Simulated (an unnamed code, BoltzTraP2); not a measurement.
# Band extrema and thermoelectric coefficients of Cd2SeS (invented, CuAu-ordered zincblende type), part 2 of 4

Wanted: the gap, valleys, effective masses and constant-relaxation-time transport of Cd2SeS (invented, CuAu-ordered zincblende type).

unnamed code; DFT PBE, scalar-relativistic, plane waves, PAW.

So far, gap on the ground-state mesh (eV): step 2 (a first look on a coarse mesh) 0.828; step 3 (relaxing cell and atoms, k-mesh 6×6×4) 0.708.

## (4) Relaxation

Gaps and masses hang on the geometry, which is therefore relaxed at this level first.

input.yaml reads:

```yaml
crystal:
  lattice:
    - [4.2912604804, 0.0, 0.0]
    - [0.0, 4.2912604804, 0.0]
    - [0.0, 0.0, 6.0515004633]
  atoms:
    - { symbol: S, position: [0.0, 0.0, 0.0] }
    - { symbol: Se, position: [0.5, 0.5, 0.5] }
    - { symbol: Cd, position: [0.0, 0.5, 0.2376618506] }
    - { symbol: Cd, position: [0.5, 0.0, 0.7623381494] }
kpoints:
  mp_grid: { grid: [6, 6, 6] }
hamiltonian:
  xc: pbe
scf:
  occupations: { method: gaussian, width: 0.02 }
output:
  forces: true
  stress: true
  eigenvalues: true
  write_density: true
  write_potential: true
  elf: true
  volumetric_format: npy
relax:
  adjacent_minimum: "off"
  f_tol: 0.005
  max_steps: 80
  cell: { stress_tol: 0.05 }
```

On the command line:

```bash
> dft run input.yaml --threads 2 --pin off --max-ram 5120MiB --backend cpu --events-out ev --progress --plain --runs-dir out
```

Numbers of over 12 decimals in the logs are rounded to 6 here.

Output:

```text
[...]
Crystal: 4 atoms, lattice volume = 111.438 Å³
Basis set: ecut = 420 eV, 2173 PW (Γ), exchange–correlation on 60×60×90 points (8 copies of the dense FFT grid, shifted against one another)
Bands: 38, of which v1, the nominal top of the filled ones, is band 31 counted from 1 (30 counted from 0)
Symmetry: 8 space group operations
[...]
k-points: 40 of 216 (time reversal used)
[...]
SCF iter   1: F=—  HF=-22882.597428 eV  |F-HF|=—  |Δ(HF+E_count)|=         —  Δρ=8.31e-4  dr2=1.50e-3  ethr=1.77e-3  ⟨swp⟩=6.8  Hψ=5989  notcnv=0
[...]
SCF iter   7: F=-22882.598772 eV  HF=-22882.598772 eV  |F-HF|=7.04e-9  |Δ(HF+E_count)|=   1.95e-7  Δρ=5.48e-6  dr2=3.10e-8  ethr=1.61e-10  ⟨swp⟩=11.9  Hψ=10215  notcnv=0
SCF 1 converged in 7 iterations: F = -22882.598772 eV  dr2 = 3.10e-8
[...]
relax step   1: F+E_penalty+E_count = -22882.59877180 eV  Δ(F+E_penalty+E_count) = +0.000e0 eV  max|allowed force component| = 1.451e-2 eV/Å  Δτ_max = 0.0000 Å  P = -0.061 GPa  Ω = 111.438 Å³  (7 SCF iters, dr2 threshold 1.00e-7 eV, accepted)
Crystal: 4 atoms, lattice volume = 111.241 Å³
[...]
SCF iter   6: F=-22882.598861 eV  HF=-22882.598861 eV  |F-HF|=4.40e-9  |Δ(HF+E_count)|=   2.67e-8  Δρ=1.43e-6  dr2=3.08e-9  ethr=2.17e-11  ⟨swp⟩=7.0  Hψ=7522  notcnv=0
SCF 2 converged in 6 iterations: F = -22882.598861 eV  dr2 = 3.08e-9
relax step   2: F+E_penalty+E_count = -22882.59886120 eV  Δ(F+E_penalty+E_count) = -8.940e-5 eV  max|allowed force component| = 1.007e-2 eV/Å  Δτ_max = 0.0032 Å  P = +0.029 GPa  Ω = 111.241 Å³  energy of the carried Pulay correction = +4.177e-5 eV  (6 SCF iters, dr2 threshold 1.34e-8 eV, accepted)
Crystal: 4 atoms, lattice volume = 111.297 Å³
[...]
SCF iter   5: F=-22882.598871 eV  HF=-22882.598871 eV  |F-HF|=3.54e-9  |Δ(HF+E_count)|=   4.70e-9  Δρ=1.58e-6  dr2=2.79e-9  ethr=1.02e-11  ⟨swp⟩=7.1  Hψ=8214  notcnv=0
SCF 3 converged in 5 iterations: F = -22882.598871 eV  dr2 = 2.79e-9
relax step   3: F+E_penalty+E_count = -22882.59887149 eV  Δ(F+E_penalty+E_count) = -1.029e-5 eV  max|allowed force component| = 5.333e-4 eV/Å  Δτ_max = 0.0012 Å  P = +0.003 GPa  Ω = 111.297 Å³  energy of the carried Pulay correction = +2.976e-5 eV  (5 SCF iters, dr2 threshold 6.34e-9 eV, accepted)
[...]
SCF iter   1: F=—  HF=-22882.598743 eV  |F-HF|=—  |Δ(HF+E_count)|=         —  Δρ=3.15e-6  dr2=4.71e-9  ethr=1.06e-7  ⟨swp⟩=3.0  Hψ=10032  notcnv=0
eigensolver tolerance schedule: the retry pair's looser diagonalisation over-reported the residual by 13951.58 of it (diagonalisation noise at 0.91 of the residual, at the tolerance the schedule requests for it); recorded, not acted on — ethr = c·dr2/N_el stays at c = 1.0e-1
[...]
SCF iter   2: F=—  HF=-22882.598846 eV  |F-HF|=—  |Δ(HF+E_count)|=   1.03e-4  Δρ=1.73e-6  dr2=2.09e-9  ethr=7.59e-12  ⟨swp⟩=2.9  Hψ=2972  notcnv=0
[...]
SCF iter   5: F=-22882.598846 eV  HF=-22882.598846 eV  |F-HF|=3.64e-12  |Δ(HF+E_count)|=  1.13e-10  Δρ=1.13e-7  dr2=2.01e-11  ethr=1.00e-12  ⟨swp⟩=5.7  Hψ=6218  notcnv=0
SCF 4 converged in 5 iterations: F = -22882.598846 eV  dr2 = 2.01e-11
relax step   4: F+E_penalty+E_count = -22882.59884624 eV  Δ(F+E_penalty+E_count) = +2.525e-5 eV  max|allowed force component| = 5.285e-4 eV/Å  Δτ_max = 0.0000 Å  P = +0.003 GPa  Ω = 111.297 Å³  stress off target by 1.37e-2 GPa  SCF on the basis re-selected at this cell (its energy is not comparable with the rows above)  (5 SCF iters)
basis re-selected at this cell: Δ(F+E_penalty+E_count) = +2.525e-5 eV, ΔP = +0.000 GPa vs the last step (what re-selecting the basis moved, of the pressure what is left beyond the Pulay correction that the steps carried, after the strain that the cell walked since its last selection, with what the two solves' SCF thresholds leave and, on support functions, any second-order correction that the steps lacked; it is no m [...]
SCF converged after 5 iterations
Free energy (F): -22882.598846 eV
[...]
Internal energy: -22882.598846 eV  (E = F + TS)
E sigma→0 (E₀):  -22882.598846 eV
Fermi energy:    6.900488 eV
[...]
--- Forces (eV/Å), atoms counted from 1 ---
  atom   1  S      0.00000000     0.00000000    -0.00000000
  atom   2  Se     0.00000000     0.00000000    -0.00000000
  atom   3  Cd    -0.00000000    -0.00000000    -0.00052850
  atom   4  Cd    -0.00000000    -0.00000000     0.00052850
  max |Σ_I F_I| component: 6.94e-18 eV/Å
--- Stress (GPa, compression-positive) ---
       -0.002647      -0.000000      -0.000000
       -0.000000      -0.002647       0.000000
       -0.000000       0.000000       0.013706
  P = ⅓ Tr σ = 0.0028 GPa (0.028 kbar)
--- Band table (eV; the first three rows and the last of 40) ---
  k-point 0: bands = [... 27 lower, 4.7807, 6.5019, 6.5446, 6.5446, 7.2559, 9.9517, 10.4797, 12.7505, ... 3 higher]
  k-point 1: bands = [... 27 lower, 4.8713, 5.8335, 6.4111, 6.4111, 7.9807, 10.0463, 10.5063, 12.4115, ... 3 higher]
  k-point 2: bands = [... 27 lower, 5.1138, 5.1138, 6.0874, 6.0874, 8.9706, 10.1822, 10.6089, 11.7249, ... 3 higher]
  k-point 39: bands = [... 27 lower, 4.4079, 4.4939, 4.4939, 4.5654, 11.4824, 11.4824, 11.7968, 11.8799, ... 3 higher]
--- Relaxed structure (3 steps of the walk, 3 accepted, 1 SCFs on fresh bases) ---
[...]
cell:  # Å, volume = 111.2973 Å³
    - [4.287543, 0, 0]
    - [0, 4.287543, 0.0]
    - [0, 0.0, 6.054351]
  atoms:
    - { symbol: S, position: [0, 0, 0] }
    - { symbol: Se, position: [0.5, 0.5, 0.500000] }
    - { symbol: Cd, position: [0, 0.5, 0.237990] }
    - { symbol: Cd, position: [0.5, 0, 0.762010] }
```

Run time: 43 s. Hardware: 2 threads of Intel Xeon Platinum 8259CL at 2.50GHz (Skylake/Cascade Lake), shared host; peak memory 0.53 GiB; 84 s of CPU time.

Little changed from the start: no atom moved by 0.005 Å and no cell edge by 0.1 %.

This step gave:

```yaml
free_energy: -22882.5988 eV
pressure: 0.002804 GPa
energy_per_atom: -5720.6497 eV
volume_per_atom: 27.82 Å³
gap_on_the_ground_state_mesh: 0.7113 eV
direct_gap_on_the_ground_state_mesh: 0.7113 eV
```

Valence density in the ac plane at fractional y = 0.000, with atoms of S and Cd within 0.2 Å of it. It is the smooth field of the valence electrons, not physical close to the nuclei.

Ten steps, logarithmic in the rise over the least value, from '_' (0 e/Å³) to '@' (23 e/Å³), each cell a mean:
```
::----::............::------
------::::::--==--::::::----
::::::::::++####**==::::::::
........--##@@@@%%**--......
______..==##@@@@%%**--..____
______..--**%%%%##++::______
________..--++++==::..______
__________..::::::..________
____________________________
____________________________
____________________________
____________________________
____________________________
____________________________
....______________________..
::::..________________....::
----::..____________....::--
------::..__________..::----
..----::..________....----::
```
Columns run along a (4.3 Å), rows up along c (6.1 Å). Atoms in or near the plane, at fractional coordinates: S at (0.00, 0.00), Cd at (0.50, 0.76).

ELF in the ac plane at fractional y = 0.000, with atoms of S and Cd within 0.2 Å of it. It is the smooth field of the valence electrons, not physical close to the nuclei.

Ten even steps from '_' (0.01) to '@' (0.87), each cell a mean:
```
::**@@@@++::......::**@@@@==
%%@@@@##::::----::::==%%@@@@
@@@@%%--::==++**++--::++@@@@
%%##==::--++%%@@##==::::++##
==--::..--**%%@@##++::..::==
........--++**##**==::......
____....::--======--::..____
______....::::::::......____
________............________
____________________________
____________________________
____________________________
____________________________
--::..________________..::::
##**==::..__________..--++**
@@%%##++::________..--**%%@@
@@@@@@##++..______--**%%@@@@
==**@@%%**::____..==##@@%%++
__--@@@@**::......==%%@@##::
```
Columns run along a (4.3 Å), rows up along c (6.1 Å). Atoms in or near the plane, at fractional coordinates: S at (0.00, 0.00), Cd at (0.50, 0.76).

Electrostatic potential energy in the ac plane at fractional y = 0.000, with atoms of S and Cd within 0.2 Å of it. With pseudopotentials it is smooth inside the atoms' cores, unlike the true potential.

Ten even steps from '0' (-28 eV) to '9' (12 eV), each cell a mean:
```
00278887888600
01588654578741
67886322247876
99975210136899
99974200135899
99985321236899
99987533468999
99998766789999
99999998999999
99999999999999
99999999999999
99999999999999
99999999999999
99999999999999
99999999999999
78999999999988
23789999999853
00379999999610
20179999998500
```
Columns run along a (4.3 Å; values clipped at the 3rd and 97th percentile), rows up along c (6.1 Å). Atoms in or near the plane, at fractional coordinates: S at (0.00, 0.00), Cd at (0.50, 0.76).

## (5) Tight relaxation

The runs that follow take small differences, which need a base closer to rest than an ordinary relaxation gives.

input.yaml reads:

```yaml
crystal:
  lattice:
    - [4.2875434585, 0.0, 0.0]
    - [0.0, 4.2875434585, 0.0]
    - [0.0, 0.0, 6.0543513326]
  atoms:
    - { symbol: S, position: [0.0, 0.0, 0.0] }
    - { symbol: Se, position: [0.5, 0.5, 0.5] }
    - { symbol: Cd, position: [0.0, 0.5, 0.2379895273] }
    - { symbol: Cd, position: [0.5, 0.0, 0.7620104727] }
kpoints:
  mp_grid: { grid: [6, 6, 6] }
hamiltonian:
  xc: pbe
scf:
  occupations: { method: fixed }
output:
  forces: true
  stress: true
  eigenvalues: true
relax:
  adjacent_minimum: "off"
  f_tol: 0.001
  max_steps: 60
  cell: { stress_tol: 0.01 }
```

Output:

```text
[...]
Crystal: 4 atoms, lattice volume = 111.297 Å³
Basis set: ecut = 420 eV, 2173 PW (Γ), exchange–correlation on 60×60×90 points (8 copies of the dense FFT grid, shifted against one another)
Bands: 38, of which v1, the nominal top of the filled ones, is band 31 counted from 1 (30 counted from 0)
Symmetry: 8 space group operations
[...]
k-points: 40 of 216 (time reversal used)
[...]
--- Relaxed structure (2 steps of the walk, 2 accepted, 1 SCFs on fresh bases) ---
[...]
cell:  # Å, volume = 111.3061 Å³
    - [4.287100, 0.0, 0]
    - [0.0, 4.287100, 0.0]
    - [0, 0.0, 6.056083]
  atoms:
    - { symbol: S, position: [0, 0.0, 0.0] }
    - { symbol: Se, position: [0.5, 0.5, 0.500000] }
    - { symbol: Cd, position: [0, 0.5, 0.237972] }
    - { symbol: Cd, position: [0.5, 0.0, 0.762028] }
[key lines of the parts left out:]
SCF converged after 7 iterations
Free energy (F): -22882.598848 eV
Fermi energy:    6.544103 eV
P = ⅓ Tr σ = -0.0011 GPa (-0.011 kbar)
```

Run time: 33 s. Hardware: 2 threads; peak memory 0.52 GiB; 64 s of CPU time.

Little changed from the start: no atom moved by 0.005 Å and no cell edge by 0.1 %.

Numbers from this step:

```yaml
pressure: -0.001126 GPa
volume_per_atom: 27.83 Å³
gap_on_the_ground_state_mesh: 0.7106 eV
direct_gap_on_the_ground_state_mesh: 0.7106 eV
```

## (6) Band mesh and path

Transport needs the bands over the whole zone. They are solved at fixed density on 14×14×10 points, with empty bands.

input.yaml reads:

```yaml
crystal:
  lattice:
    - [4.2870995362, 0.0, 0.0]
    - [0.0, 4.2870995362, 0.0]
    - [0.0, 0.0, 6.056082642]
  atoms:
    - { symbol: S, position: [0.0, 0.0, 0.0] }
    - { symbol: Se, position: [0.5, 0.5, 0.5] }
    - { symbol: Cd, position: [0.0, 0.5, 0.2379723589] }
    - { symbol: Cd, position: [0.5, 0.0, 0.7620276411] }
kpoints:
  mp_grid: { grid: [6, 6, 6] }
  band_path:
    path:
      - [[0.0, 0.0, 0.0], [0.0, 0.5, 0.0], [0.5, 0.5, 0.0], [0.0, 0.0, 0.0], [0.0, 0.0, 0.5], [0.0, 0.5, 0.5], [0.5, 0.5, 0.5], [0.0, 0.0, 0.5]]
      - [[0.0, 0.5, 0.0], [0.0, 0.5, 0.5]]
      - [[0.5, 0.5, 0.0], [0.5, 0.5, 0.5]]
    npoints: 8
hamiltonian:
  xc: pbe
scf:
  occupations: { method: gaussian, width: 0.01 }
  n_extra_bands: 10
output:
  eigenvalues: true
  boltztrap: { nscf_kmesh: [14, 14, 10] }
checkpoint:
  read: start.run
  write: ck
  compress: false
  write_wavefunctions: false
  write_every: 100000
```

Output:

```text
Warning: checkpoint.read: basis.xc_grid differs: saved 2, current 1 (points along each axis for each point of the dense box; where the key is left out runs that use forces, runs that use the stress, dielectric runs by a finite field, finite-displacement phonons, runs of phonons.displacement_patterns under a GGA or a meta-GGA, phonons by method: dfpt, dielectric runs by the response, runs on support functions, runs on [...]
[...]
Crystal: 4 atoms, lattice volume = 111.306 Å³
Basis set: ecut = 420 eV, 2173 PW (Γ)
Bands: 41, of which v1, the nominal top of the filled ones, is band 31 counted from 1 (30 counted from 0)
Symmetry: 8 space group operations
[...]
k-points: 40 of 216 (time reversal used)
[...]
SCF iter   2: F=-22882.598923 eV  HF=-22882.598923 eV  |F-HF|=7.82e-10  |Δ(HF+E_count)|=   9.96e-9  Δρ=5.15e-7  dr2=2.21e-10  ethr=1.00e-12  ⟨swp⟩=5.3  Hψ=5468  notcnv=0
SCF 1 converged in 2 iterations: F = -22882.598923 eV  dr2 = 2.21e-10
[...]
NSCF: frozen V_eff on 75 k-points
[...]
SCF converged after 2 iterations
Free energy (F): -22882.598923 eV
[...]
Internal energy: -22882.598923 eV  (E = F + TS)
E sigma→0 (E₀):  -22882.598923 eV
Fermi energy:    6.899455 eV
[...]
--- Band table (eV; the first three rows and the last of 40) ---
  k-point 0: bands = [... 27 lower, 4.7807, 6.5001, 6.5441, 6.5441, 7.2547, 9.9517, 10.4805, 12.7494, ... 6 higher]
  k-point 1: bands = [... 27 lower, 4.8713, 5.8319, 6.4107, 6.4107, 7.9791, 10.0461, 10.5070, 12.4108, ... 6 higher]
  k-point 2: bands = [... 27 lower, 5.1135, 5.1135, 6.0872, 6.0872, 8.9689, 10.1811, 10.6095, 11.7247, ... 6 higher]
  k-point 39: bands = [... 27 lower, 4.4070, 4.4929, 4.4929, 4.5651, 11.4800, 11.4800, 11.7953, 11.8773, ... 6 higher]
```

Run time: 53 s. Hardware: 2 threads; peak memory 0.75 GiB.

Numbers from this step:

```yaml
free_energy: -22882.5989 eV
```

Electronic bands along the path, in eV, zero at the Fermi level of the run; v1 is the highest filled band, c1 the lowest empty one:

| point | v4 | v3 | v2 | v1 | c1 | c2 | c3 | c4 |
| --- | --- | --- | --- | --- | --- | --- | --- | --- |
| Γ | -2.12 | -0.40 | -0.35 | -0.35 | 0.35 | 3.05 | 3.58 | 5.85 |
| halfway | -2.17 | -1.82 | -1.01 | -0.50 | 1.99 | 3.58 | 4.75 | 5.38 |
| X | -2.27 | -2.23 | -1.35 | -0.83 | 3.38 | 3.51 | 5.36 | 5.74 |
| halfway | -2.20 | -2.12 | -1.98 | -1.65 | 3.58 | 3.88 | 4.17 | 4.17 |
| M | -2.23 | -2.07 | -2.07 | -1.93 | 2.83 | 3.24 | 3.60 | 3.60 |
| halfway | -2.45 | -2.34 | -1.32 | -1.29 | 2.87 | 4.14 | 4.60 | 4.99 |
| Γ | -2.12 | -0.40 | -0.35 | -0.35 | 0.35 | 3.05 | 3.58 | 5.85 |
| halfway | -1.92 | -1.51 | -0.64 | -0.64 | 1.58 | 3.24 | 3.64 | 5.18 |
| Z | -1.57 | -1.57 | -1.06 | -1.06 | 2.88 | 2.93 | 4.09 | 4.23 |
| halfway | -1.46 | -1.36 | -1.17 | -0.94 | 2.69 | 2.83 | 5.21 | 5.51 |
| R | -1.33 | -1.10 | -1.04 | -0.80 | 2.13 | 2.33 | 6.21 | 6.22 |
| halfway | -2.35 | -2.02 | -1.52 | -1.47 | 3.45 | 3.69 | 5.22 | 5.32 |
| A | -2.49 | -2.41 | -2.41 | -2.33 | 4.58 | 4.58 | 4.90 | 4.98 |
| halfway | -2.41 | -2.11 | -1.14 | -1.03 | 3.45 | 3.48 | 5.44 | 5.73 |
| Z | -1.57 | -1.57 | -1.06 | -1.06 | 2.88 | 2.93 | 4.09 | 4.23 |
| jump to X | -2.27 | -2.23 | -1.35 | -0.83 | 3.38 | 3.51 | 5.36 | 5.74 |
| halfway | -1.65 | -1.60 | -1.34 | -0.81 | 2.73 | 2.90 | 5.69 | 5.86 |
| R | -1.33 | -1.10 | -1.04 | -0.80 | 2.13 | 2.33 | 6.21 | 6.22 |
| jump to M | -2.23 | -2.07 | -2.07 | -1.93 | 2.83 | 3.24 | 3.60 | 3.60 |
| halfway | -2.37 | -2.24 | -2.24 | -2.14 | 3.60 | 3.85 | 4.04 | 4.04 |
| A | -2.49 | -2.41 | -2.41 | -2.33 | 4.58 | 4.58 | 4.90 | 4.98 |

The electronic bands as a text plot (rows in eV, shown from -4.6 to 3.6 only):

```
    3.4 | +++  +  +++++       +            ++      ++   ++   ++
    3.1 |+    +      ++++    +++++++++     +        ++++ +   +
    2.7 |    +      ++   +        +++++   +               +
    2.4 |                 ++     +    ++++                 ++
    2.1 |   +                           +                   +
    1.7 |  +                +   +
    1.4 |
    1.0 | +
    0.7 |+                   + +
    0.4 |                     +
    0.0 |
   -0.3 |***                 ***
   -0.7 |*******            **  *       *               *****
   -1.0 | * *   *         **   * **********        *****    *
   -1.3 |     ** *       *  *   *    ********     *  ********
   -1.7 |  ***  ****   **        ****     ***    *  * **  *
   -2.0 |**** * ********  ** *****         **** *  ***  **   **
   -2.4 | *   ***************     *         ********    *    ****
   -2.7 |  ***           *         *         ** ***   **
   -3.1 |    *                    * *                ***
   -3.4 |     *         *        *   *              *
   -3.7 |      ****    *        *     *           **    **
   -4.1 |******   **************      **   ********      **  ****
   -4.4 |                              ******             ***
         Γ     X     M        Γ   Z      R     A       Z|X R|M  A
```

The path shows a direct gap of 0.71 eV (valence top at Γ, conduction bottom at Γ).

(Continued in part 3 of 4.)

[Launcher and loader lines and one remark on files are left out of these logs.]

[Logs are printed without paths, hosts, clocks, repeated set-up lines and the standing remarks that a program may print on its own settings, such as how far it seeks lower states.]

[Hosts, paths, dates, database ids (printed as entryN), source tags and the programs' standing remarks are cut or masked in the printed files.]
